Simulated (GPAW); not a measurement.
# Calculated records

A Sn chain with a Ti atom bridging one bond: relaxation, then transmission at several levels. The cell holds 13 atoms: 12 Sn and 1 Ti. Its edges and angles: a = 9.000 Å, b = 9.000 Å, c = 33.200 Å, α = 90.0°, β = 90.0°, γ = 90.0°. Regions: left lead, 6 atoms (6 Sn); channel, 1 atom (1 Ti); right lead, 6 atoms (6 Sn). Vacuum lies along a and b. The structure is stacked along c, and the current runs across the ab planes. The calculation used GPAW LCAO, PAW setups; Landauer transmission from Green's functions with principal layers (ASE), zero bias (and 2 further levels or steps) in GPAW 26.7.0, with DZP basis, PBE, grid spacing 0.2 Å, smearing width 0.1 eV, energies (-2, 2, 0.025) eV, broadening 0.0001 eV, 1×1×3 SCF mesh, 14 k-points along the leads, period 8.25 Å, temperature 300 K, bias (0.1, 0.2, 0.5, 1, 1.5, 2) V in one of its runs. The conductance is 1.52 G₀ and the transmission at the Fermi level, mean of the spins is 1.51. The thermopower is 4.43 μV/K. It took 7 runs, 26 min in all on 1 thread of Arm Neoverse V1, shared host (the runs of this entry). In the dzp basis the junction conducts 1.52 G₀ at 300 K, with T = 1.51 a spin at the Fermi level; the sz basis reaches that conductance within 10 %. Relaxation moved atoms by up to 1.5 Å and took the conductance from 1.68 to 1.52 G₀, as a ratio a larger change than the step from dzp to the minimal basis. The leads kept an estimated spacing and the cell its length, so the junction may be under some tension or compression. The geometry comes from the orbital basis, which tends to overbind, and kept the symmetry of the start, so a structure of lower symmetry may lie lower. The run had no spin polarisation, so a magnetic state, which chains and small molecules with open shells often have, wasn't tested. Spin-orbit coupling is left out, which matters for the heavy atoms here. The currents use the zero-bias T(E) throughout, which holds only while the bias is small against the distance to the nearest feature.

[Hosts, paths, dates, database ids (printed as entryN), source tags and the programs' standing remarks are cut or masked in the printed files.]
